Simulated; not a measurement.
# Effective band structure of PbSn3F16 (Pb on 25 % of the Sn sites, one arrangement), part 2 of 4

How much of the parent's band structure survives the second element in PbSn3F16 (Pb on 25 % of the Sn sites, one arrangement)? Spin–orbit coupling is left out of the bands unless a step names it.

DFT, LDA, plane-wave PAW, default files, scalar-relativistic (the session's first sound run).

So far: Set-up; Relaxing the atoms.

The structure was built from a prototype and need not be the compound's stable phase.

## (3) Effective bands

The supercell folds the bands of 4 small cells together. Projecting each state on the small cell's wave vectors undoes that and gives the initial-state part of what angle-resolved photoemission maps, without matrix elements.

Contents of input.yaml:

```yaml
crystal:
  lattice:
    - [4.09925, 4.09925, 0.0]
    - [2.049625, -6.148875, 3.9775]
    - [6.148875, -2.049625, -3.9775]
  atoms:
    - { symbol: Sn, position: [0.0, 0.5050113827, 0.5050113827] }
    - { symbol: Sn, position: [0.5, 0.75, 0.75] }
    - { symbol: Sn, position: [0.0, -0.0050113827, -0.0050113827] }
    - { symbol: Pb, position: [0.5, 0.25, 0.25] }
    - { symbol: F, position: [0.2503730338, 0.6277815961, 0.6277815961] }
    - { symbol: F, position: [0.7496269662, 0.8722184039, 0.8722184039] }
    - { symbol: F, position: [0.2416860223, 0.1186319434, 0.1186319434] }
    - { symbol: F, position: [0.7583139777, 0.3813680566, 0.3813680566] }
    - { symbol: F, position: [0.2416860223, 0.3813680566, 0.3813680566] }
    - { symbol: F, position: [0.7496269662, 0.6277815961, 0.6277815961] }
    - { symbol: F, position: [0.2503730338, 0.8722184039, 0.8722184039] }
    - { symbol: F, position: [0.7583139777, 0.1186319434, 0.1186319434] }
    - { symbol: F, position: [0.7628720451, 0.2695776577, 0.7438335675] }
    - { symbol: F, position: [0.2632626767, 0.5132626767, 0.9867373233] }
    - { symbol: F, position: [0.7628720451, 0.7561664325, 0.2304223423] }
    - { symbol: F, position: [0.2542258225, 0.0042258225, 0.4957741775] }
    - { symbol: F, position: [0.2371279549, 0.7438335675, 0.2695776577] }
    - { symbol: F, position: [0.7367373233, 0.9867373233, 0.5132626767] }
    - { symbol: F, position: [0.2371279549, 0.2304223423, 0.7561664325] }
    - { symbol: F, position: [0.7457741775, 0.4957741775, 0.0042258225] }
kpoints:
  mp_grid: { grid: [6, 6, 6] }
scf:
  occupations: { method: fermi_dirac, width: 0.02 }
  n_extra_bands: 16
hamiltonian:
  xc: lda
  pseudopotentials: { kind: paw }
output:
  forces: true
  stress: true
  efg: { contact_densities: true }
  dos:
    projected:
      site_lists:
        Sn1: [0, 2]
        Sn2: [1]
        Pb4: [3]
        F5: [4, 5, 9, 10]
        F7: [6, 7, 8, 11]
        F13: [12, 14, 16, 18]
        F14: [13, 17]
        F16: [15, 19]
    de: 0.05
    e_range: [-30, 12]
    method: { smearing: { sigma: 0.1, scheme: gaussian } }
  eigenstates:
    kpoints:
      - [0.0, 0.0, 0.0]
      - [0.1, -0.05, 0.05]
      - [0.2, -0.1, 0.1]
      - [0.3, -0.15, 0.15]
      - [0.4, -0.2, 0.2]
      - [0.5, -0.25, 0.25]
      # [... 35 more points ...]
      - [0.306025, -0.3469875, -0.0409625]
      - [0.36723, -0.316385, 0.050845]
    e_range: [-7.0, 6.0]
    unfold: { supercell_matrix: [[1, 1, 2], [-1, 1, -1], [-1, 1, 1]] }
```

Started as:

```
dft run input.yaml --threads 8 --pin off --max-ram 12288MiB --backend cpu --events-out ev --progress --plain --runs-dir out
```

Numbers of over 12 decimals in the logs are rounded to 6 here.

The log of the run:

```text
[...]
Sn, Pb: output.efg is read without spin–orbit coupling, which moves field gradients at and beside such atoms by some per cent and up to a factor of two; PAW files take it under magnetization.noncollinear and magnetization.spin_orbit
[...]
Crystal: 20 atoms, lattice volume = 267.349 Å³
Basis set: ecut = 420 eV, 5271 PW (Γ)
Bands: 100, of which v1, the nominal top of the filled ones, is band 84 counted from 1 (83 counted from 0)
Symmetry: 8 space group operations
[...]
k-points: 46 of 216
[...]
SCF iter   1: F=—  HF=-41940.824447 eV  |F-HF|=—  |Δ(HF+E_count)|=         —  Δρ=2.09e-2  dr2=8.06e-1  ethr=1.77e-3  ⟨swp⟩=6.4  Hψ=19512  notcnv=0  defer=97
[...]
SCF iter   9: F=-41940.578450 eV  HF=-41940.578450 eV  |F-HF|=4.07e-8  |Δ(HF+E_count)|=   2.00e-8  Δρ=5.90e-6  dr2=6.23e-8  ethr=5.95e-11  ⟨swp⟩=12.8  Hψ=23656  notcnv=0
SCF 1 converged in 9 iterations: F = -41940.578450 eV  dr2 = 6.23e-8
[...]
NSCF: frozen V_eff on 43 k-points
SCF converged after 9 iterations
Free energy (F): -41940.578450 eV
[...]
Internal energy: -41940.578450 eV  (E = F + TS)
E sigma→0 (E₀):  -41940.578450 eV
Fermi energy:    3.413153 eV
[...]
--- Forces (eV/Å), atoms counted from 1 ---
  atom   1  Sn    -0.01892840     0.01892840     0.00000000
  atom   2  Sn     0.00000000     0.00000000     0.00000000
  atom   3  Sn     0.01892840    -0.01892840     0.00000000
  atom   4  Pb    -0.00000000     0.00000000     0.00000000
  atom   5  F      0.00677019     0.00071228    -0.00000000
  atom   6  F     -0.00677019    -0.00071228     0.00000000
  atom   7  F     -0.00034918    -0.00174323     0.00000000
  atom   8  F      0.00034918     0.00174323     0.00000000
  atom   9  F     -0.00174323    -0.00034918     0.00000000
  atom  10  F     -0.00071228    -0.00677019     0.00000000
  atom  11  F      0.00071228     0.00677019    -0.00000000
  atom  12  F      0.00174323     0.00034918     0.00000000
  atom  13  F      0.00779396    -0.00779396     0.00475238
  atom  14  F      0.00000000    -0.00000000    -0.00458665
  atom  15  F     -0.00779396     0.00779396     0.00475238
  atom  16  F     -0.00000000     0.00000000     0.02891593
  atom  17  F      0.00779396    -0.00779396    -0.00475238
  atom  18  F     -0.00000000     0.00000000     0.00458665
  atom  19  F     -0.00779396     0.00779396    -0.00475238
  atom  20  F      0.00000000    -0.00000000    -0.02891593
  max |Σ_I F_I| component: 3.47e-18 eV/Å
--- Stress (GPa, compression-positive) ---
       -0.368064      -0.040191       0.000000
       -0.040191      -0.368064      -0.000000
        0.000000      -0.000000      -1.946371
  P = ⅓ Tr σ = -0.8942 GPa (-8.942 kbar)
--- PAW observables at the nuclei: V_zz in 10²¹ V/m², potentials from the cell's mean, atoms counted from 1 ---
  atom   1  Sn V_zz =   -23.928101   η = 0.0040   by run symmetry: allowed
            electrostatic potential = -8167.269536 V   contact ρ = 1231295.711045 e/Å³
  atom   2  Sn V_zz =   -25.184956   η = 0.0509   by run symmetry: allowed
            electrostatic potential = -8167.119065 V   contact ρ = 1231296.179390 e/Å³
  atom   3  Sn V_zz =   -23.928101   η = 0.0040   by run symmetry: allowed
            electrostatic potential = -8167.269536 V   contact ρ = 1231295.711045 e/Å³
  atom   4  Pb V_zz =   -45.924915   η = 0.0517   by run symmetry: allowed
            electrostatic potential = -17472.856620 V   contact ρ = 16467920.206271 e/Å³
  atom   5  F  V_zz =   +17.515721   η = 0.1040   by run symmetry: allowed
            electrostatic potential = -735.917761 V   contact ρ = 3084.720854 e/Å³
  atom   6  F  V_zz =   +17.515721   η = 0.1040   by run symmetry: allowed
            electrostatic potential = -735.917761 V   contact ρ = 3084.720854 e/Å³
  atom   7  F  V_zz =   +17.987154   η = 0.0792   by run symmetry: allowed
            electrostatic potential = -736.154971 V   contact ρ = 3085.244873 e/Å³
  atom   8  F  V_zz =   +17.987154   η = 0.0792   by run symmetry: allowed
            electrostatic potential = -736.154971 V   contact ρ = 3085.244873 e/Å³
  atom   9  F  V_zz =   +17.987154   η = 0.0792   by run symmetry: allowed
            electrostatic potential = -736.154971 V   contact ρ = 3085.244873 e/Å³
  atom  10  F  V_zz =   +17.515721   η = 0.1040   by run symmetry: allowed
            electrostatic potential = -735.917761 V   contact ρ = 3084.720854 e/Å³
  atom  11  F  V_zz =   +17.515721   η = 0.1040   by run symmetry: allowed
            electrostatic potential = -735.917761 V   contact ρ = 3084.720854 e/Å³
  atom  12  F  V_zz =   +17.987154   η = 0.0792   by run symmetry: allowed
            electrostatic potential = -736.154971 V   contact ρ = 3085.244873 e/Å³
  atom  13  F  V_zz =   +16.908775   η = 0.0118   by run symmetry: allowed
            electrostatic potential = -737.331021 V   contact ρ = 3086.517001 e/Å³
  atom  14  F  V_zz =   +17.003828   η = 0.0072   by run symmetry: allowed
            electrostatic potential = -737.211819 V   contact ρ = 3086.558481 e/Å³
  atom  15  F  V_zz =   +16.908775   η = 0.0118   by run symmetry: allowed
            electrostatic potential = -737.331021 V   contact ρ = 3086.517001 e/Å³
  atom  16  F  V_zz =   +23.688391   η = 0.0126   by run symmetry: allowed
            electrostatic potential = -736.660099 V   contact ρ = 3087.880204 e/Å³
  atom  17  F  V_zz =   +16.908775   η = 0.0118   by run symmetry: allowed
            electrostatic potential = -737.331021 V   contact ρ = 3086.517001 e/Å³
  atom  18  F  V_zz =   +17.003828   η = 0.0072   by run symmetry: allowed
            electrostatic potential = -737.211819 V   contact ρ = 3086.558481 e/Å³
  atom  19  F  V_zz =   +16.908775   η = 0.0118   by run symmetry: allowed
            electrostatic potential = -737.331021 V   contact ρ = 3086.517001 e/Å³
  atom  20  F  V_zz =   +23.688391   η = 0.0126   by run symmetry: allowed
            electrostatic potential = -736.660099 V   contact ρ = 3087.880204 e/Å³
--- Band table (eV; the first three rows and the last of 46) ---
  k-point 0: bands = [... 80 lower, 1.9115, 1.9539, 2.0973, 2.1329, 4.6234, 6.7734, 7.8883, 9.5707, ... 12 higher]
  k-point 1: bands = [... 80 lower, 1.8966, 1.9798, 2.0656, 2.1270, 4.7295, 6.7141, 7.9406, 9.4052, ... 12 higher]
  k-point 2: bands = [... 80 lower, 1.8671, 1.9831, 2.0275, 2.1077, 4.9470, 6.5853, 8.0774, 9.0751, ... 12 higher]
  k-point 45: bands = [... 80 lower, 1.7728, 1.7848, 1.8916, 2.0310, 5.4942, 7.4670, 7.8768, 8.2303, ... 12 higher]
```

It took 44 s on 8 threads of Arm Neoverse N1, shared host; peak memory 2.1 GiB; 5.6 min of CPU time.

Numbers from this step:

| Quantity | Value |
| --- | --- |
| pressure | -0.8942 GPa |
| gap on the k-mesh | 2.469 eV |
| zero of energy | valence-band maximum |
| share of occupied states in no projected shell | 0.004 of the occupied states in the window |

A(k,E), total over k along the path and E. Zero: valence-band maximum.

Ten even steps from '_' (0.01 eV⁻¹) to '@' (5.18 eV⁻¹), each cell a mean:
```
________..____________________..____________________________
________________________________..________________________..
________________________________________________........____
____________________________________________________________
____________________________________________________________
__....____________________________....______..........______
::..__________________________________..::..________________
____________________________________________________________
____________________________________________________________
____________________________________________________________
____________________________________________________________
====----==++++++++++++++==::......::--======++++++++++++==--
--==++++++++++++==----==++##@@@@%%**==------::::::::::--==++
%%%%%%##++++++++##@@@@%%********++**%%%%%%##**++++++++++++**
++====**%%##++++==----==++++====**++====++++##**++==++****++
**####==::::++**##****++++++****##%%####******##%%@@%%##**++
..::--==**%%##**++++****====------::--........::--------==**
::..__::++--::----::::--==--::::::....::::::::::......::--::
----::--________........::..____..::::------::::::::::..____
..__....__________________..____________........____________
__..::______________________..______________________________
++::________________________..::::::--++++++++++++++==--::::
```
Columns: k along the path (Å⁻¹) from 0 to 4.46 (not evenly spaced); rows upwards: E (eV) from -5.44 to 5.71.

Peaks of A(k,E) at the labelled points: for each region the eleven nearest the zero at most, each over 6 % of that point's highest, and the highest may be left out; weight and spread sum the levels within three half widths or 0.3 eV, so near peaks share levels. Peaks of the spectral function, the first 40 of 57 rows:

```csv
point,weight on,E (eV),A (1/eV),weight near the peak,rms spread of levels (eV)
Γ,total,-5.2,5.57,1.867,0.027
Γ,total,-3.84,3.402,1.032,0.026
Γ,total,-3.42,2.92,0.822,0
Γ,total,-3.1,0.89,0.203,0.114
Γ,total,-2.02,6.437,3.029,0.123
Γ,total,-1.24,8.297,2.819,0.043
Γ,total,-0.28,4.627,2.059,0.107
Γ,total,2.48,2.521,0.792,0
Γ,total,4.62,0.624,0.191,0
X,total,-3.8,0.42,0.092,0.031
X,total,-2.96,4.047,2.736,0.118
X,total,-2.76,5.586,2.861,0.132
X,total,-2.22,3.926,1.221,0.094
X,total,-1.88,5.91,2.035,0.087
X,total,-1.28,3.631,1.07,0.089
X,total,-0.88,4.553,1.329,0.04
X,total,-0.54,3.325,1.85,0.115
X,total,-0.32,4.357,1.912,0.119
X,total,0,2.946,1.043,0.114
P,total,-3.52,1.579,0.937,0.144
P,total,-3.24,2.123,0.988,0.157
P,total,-2.6,5.415,1.868,0.068
P,total,-2.2,5.148,2.32,0.125
P,total,-1.7,1.62,0.287,0.061
P,total,-1.26,6.585,3.668,0.12
P,total,-0.12,4.886,1.95,0.09
N,total,-5.1,2.999,0.944,0.012
N,total,-3.86,0.377,0.062,0.011
N,total,-3.18,2.415,0.839,0.049
N,total,-2.48,4.424,1.871,0.083
N,total,-2.14,3.446,1.88,0.144
N,total,-1.72,3.227,1.494,0.15
N,total,-1.14,4.068,1.816,0.123
N,total,-0.7,6.248,3.331,0.14
N,total,-0.48,4.408,2.764,0.125
N,total,3.36,0.628,0.193,0
N,total,5.64,1.045,0.32,0.054
M,total,-5.34,5.798,1.884,0.02
M,total,-3.84,3.327,1.018,0.009
M,total,-2.82,2.923,1.051,0.077
```

Edge weights, by row:

```
state (among the solved points)  E (eV)    k1    k2   k3  weight
                    valence top       0     0     0  0.5   0.743
                    valence top       0   0.5   0.5  0.5   0.227
                    valence top       0  0.75  0.25    0   0.015
                    valence top       0  0.25  0.75    0   0.015
              conduction bottom   2.469     0     0    0   0.792
              conduction bottom   2.469  0.75  0.25  0.5   0.084
              conduction bottom   2.469  0.25  0.75  0.5   0.084
              conduction bottom   2.469   0.5   0.5    0   0.039
```

The DOS has structure finer than the step of the table below, so its rows give means over 1 eV, whole bins alone (the curve runs from -23.7 to 11.5 eV). Peaks (eV: height): total -21.0: 31.6, -18.8: 61.9, -14.4: 33.4, -0.4: 32.4; F 2p -2.5: 27.5, -1.8: 28.0, -1.1: 30.2, -0.4: 32.0; Sn 5p -19.6: 2.23, 9.1: 2.45, 10.1: 3.20, 11.0: 6.68; Sn 5s 4.6: 1.36, 5.0: 1.25, 5.8: 2.47, 6.8: 1.25; F 2s -21.9: 13.0, -21.6: 13.5, -21.0: 24.5, -19.6: 18.6.

Table of DOS by E, zero at the valence-band maximum; means over each step; 7 of 9 lines; values in states/eV/cell:

| E (eV) | total | F 2p | Sn 5p | Sn 5s | F 2s | Pb 6s | Pb 6p |
| --- | --- | --- | --- | --- | --- | --- | --- |
| -23 | 0 | 0 | 0 | 0 | 0 | 0 | 0 |
| -22 | 6.74 | 0.0183 | 0.147 | 0.138 | 4.80 | 0.0209 | 0.0279 |
| -21 | 17.2 | 0.180 | 0.721 | 0.430 | 12.8 | 0.136 | 0.204 |
| -20 | 6.91 | 0.0512 | 0.538 | 0.00193 | 6.08 | 0.00266 | 0.192 |
| -19 | 20.8 | 0.153 | 0.136 | 0.00946 | 1.29 | 0.00209 | 0.00523 |
| -18 | 4.38 | 0.0903 | 0.0252 | 0.0264 | 0.995 | 0.00805 | 0.0176 |
| -17 | 5.98 | 0.0832 | 0.0121 | 0.0726 | 2.51 | 0.00377 | 0.00759 |
| -16 | 0 | 0 | 0 | 0 | 0 | 0 | 0 |
| -15 | 0.514 | 0.00522 | 3.5e-5 | 1.8e-5 | 2.7e-4 | 0 | 0 |
| -14 | 9.48 | 0.237 | 0.0123 | 0.00648 | 0.386 | 0.0113 | 4.3e-5 |
| -13 | 0.00108 | 5.4e-5 | 0 | 0 | 1.5e-4 | 5.8e-6 | 0 |
| -12 | 0 | 0 | 0 | 0 | 0 | 0 | 0 |
| -11 | 0 | 0 | 0 | 0 | 0 | 0 | 0 |
| -10 | 0 | 0 | 0 | 0 | 0 | 0 | 0 |
| -9 | 0 | 0 | 0 | 0 | 0 | 0 | 0 |
| -8 | 1.15 | 0.667 | 0.00547 | 0.180 | 0.0651 | 0.220 | 0.00101 |
| -7 | 3.27 | 2.02 | 0.0679 | 0.580 | 0.173 | 0.375 | 0.0122 |
| -6 | 3.30 | 2.24 | 0.139 | 0.571 | 0.154 | 0.0949 | 0.0415 |
| -5 | 3.91 | 3.19 | 0.438 | 0.0467 | 0.0329 | 0.0133 | 0.128 |
| -4 | 4.10 | 3.43 | 0.266 | 0.0692 | 0.0915 | 0.0280 | 0.117 |
| -3 | 15.5 | 14.0 | 0.647 | 0.112 | 0.306 | 0.0475 | 0.195 |
| -2 | 26.4 | 25.4 | 0.235 | 0.0850 | 0.141 | 0.0318 | 0.1000 |
| -1 | 26.0 | 25.4 | 0.147 | 0.0544 | 0.0690 | 0.0149 | 0.0393 |
| 0 | 12.4 | 12.2 | 0.0423 | 0.00107 | 0.00710 | 3.5e-4 | 0.00498 |
| 1 | 0 | 0 | 0 | 0 | 0 | 0 | 0 |
| 2 | 0.0192 | 0.00789 | 1.9e-4 | 0.00306 | 0.00133 | 0.00632 | 3.2e-5 |
| 3 | 1.95 | 0.864 | 0.0540 | 0.103 | 0.0988 | 0.792 | 0.00370 |
| 4 | 0.294 | 0.0986 | 0.00941 | 0.131 | 0.0235 | 0.0214 | 0.00540 |
| 5 | 1.85 | 0.579 | 0.0864 | 0.903 | 0.152 | 0.0470 | 0.0513 |
| 6 | 2.88 | 0.908 | 0.148 | 1.47 | 0.192 | 0.0331 | 0.0871 |
| 7 | 0.998 | 0.310 | 0.0594 | 0.491 | 0.0541 | 0.0159 | 0.0530 |
| 8 | 0.0435 | 0.00508 | 0.0157 | 0.00597 | 0.00379 | 4.1e-4 | 0.0110 |
| 9 | 3.91 | 0.416 | 1.38 | 0.0926 | 0.374 | 0.00368 | 1.47 |
| 10 | 5.27 | 0.677 | 2.40 | 0.180 | 0.406 | 0.0225 | 1.35 |
| 11 | 7.71 | 0.881 | 4.60 | 0.115 | 0.425 | 0.0173 | 1.01 |

Sums over each group's atoms; a table of it gives point samples, which can step over narrow peaks. DOS of the group against E, zero at the valence-band maximum; 7 of 19 lines; values in states/eV:

| E (eV) | F5: F 2p | F13: F 2p | F7: F 2p | F14: F 2p | F16: F 2p | Sn1: Sn 5p | Sn1: Sn 5s |
| --- | --- | --- | --- | --- | --- | --- | --- |
| -23 | 0 | 0 | 0 | 0 | 0 | 0 | 0 |
| -22 | 0.00175 | 6.9e-4 | 0.00374 | 0.00127 | 2.1e-4 | 0.0479 | 0.0473 |
| -21 | 0.00872 | 0.195 | 0.00898 | 0.0591 | 0.00866 | 1.28 | 0.692 |
| -20 | 0.00230 | 0.00242 | 3.8e-4 | 0.00358 | 0.0425 | 0.0371 | 0.00222 |
| -19 | 0.0766 | 0.00622 | 0.0151 | 0.0169 | 2.6e-4 | 0.0119 | 0.00150 |
| -18 | 0.0332 | 1.1e-4 | 0.0349 | 7.0e-5 | 6.9e-5 | 0.00675 | 0.0112 |
| -17 | 0.0398 | 0.0512 | 0.0765 | 0.0172 | 7.3e-4 | 0.0170 | 0.116 |
| -16 | 0 | 0 | 0 | 0 | 0 | 0 | 0 |
| -15 | 0 | 0 | 0 | 0 | 0 | 0 | 0 |
| -14 | 7.2e-4 | 5.2e-4 | 0.0561 | 4.2e-5 | 0.0414 | 0.00520 | 0.00235 |
| -13 | 0 | 0 | 0 | 0 | 0 | 0 | 0 |
| -12 | 0 | 0 | 0 | 0 | 0 | 0 | 0 |
| -11 | 0 | 0 | 0 | 0 | 0 | 0 | 0 |
| -10 | 0 | 0 | 0 | 0 | 0 | 0 | 0 |
| -9 | 0 | 0 | 0 | 0 | 0 | 0 | 0 |
| -8 | 0.0500 | 0.0143 | 0.0979 | 0.00516 | 0.0231 | 4.7e-4 | 0.0402 |
| -7 | 1.06 | 0.0915 | 0.619 | 0.149 | 0.210 | 0.0635 | 0.202 |
| -6 | 1.50 | 0.357 | 0.600 | 0.101 | 0.0678 | 0.0637 | 0.600 |
| -5 | 2.17 | 0.103 | 1.97 | 0.0468 | 0.0401 | 0.393 | 0.0374 |
| -4 | 1.17 | 0.146 | 1.15 | 0.0641 | 0.100 | 0.172 | 0.0304 |
| -3 | 3.07 | 2.28 | 2.17 | 1.31 | 0.706 | 0.339 | 0.0678 |
| -2 | 9.31 | 3.07 | 11.1 | 1.56 | 1.83 | 0.157 | 0.0413 |
| -1 | 2.65 | 9.37 | 3.62 | 4.75 | 7.77 | 0.108 | 0.0437 |
| 0 | 0.0926 | 5.27 | 0.0770 | 0.581 | 0.392 | 0.00972 | 1.1e-4 |
| 1 | 0 | 0 | 0 | 0 | 0 | 0 | 0 |
| 2 | 0 | 0 | 0 | 0 | 0 | 0 | 2.3e-6 |
| 3 | 0.0298 | 0.179 | 0.223 | 0.0151 | 0.817 | 0.0697 | 0.152 |
| 4 | 2.1e-5 | 4.2e-4 | 9.0e-5 | 4.4e-4 | 4.7e-5 | 8.1e-5 | 7.6e-4 |
| 5 | 0.107 | 0.208 | 0.0978 | 0.234 | 0.0376 | 0.0594 | 0.488 |
| 6 | 0.301 | 0.648 | 0.303 | 0.0732 | 0.0318 | 0.0663 | 1.98 |
| 7 | 0.133 | 0.0814 | 0.0598 | 0.0573 | 0.00840 | 0.0530 | 0.315 |
| 8 | 0 | 0 | 0 | 0 | 0 | 1.9e-5 | 0 |
| 9 | 0.110 | 0.147 | 0.158 | 0.0639 | 0.120 | 1.52 | 0.0657 |
| 10 | 0.226 | 0.130 | 0.292 | 0.107 | 0.0769 | 1.48 | 0.184 |
| 11 | 0.296 | 0.315 | 0.297 | 0.129 | 0.0970 | 4.78 | 0.0586 |

(Part 2 of 4 ends here.)

[Logs are printed without paths, hosts, clocks, repeated set-up lines and the standing remarks that a program may print on its own settings, such as how far it seeks lower states.]

[Hosts, paths, dates, database ids (printed as entryN), source tags and the programs' standing remarks are cut or masked in the printed files.]

[Maps of the electrostatic potential energy from the program leave out the sawtooth potential of an applied field or a dipole correction, so their vacuum need not be flat; work functions include it.]
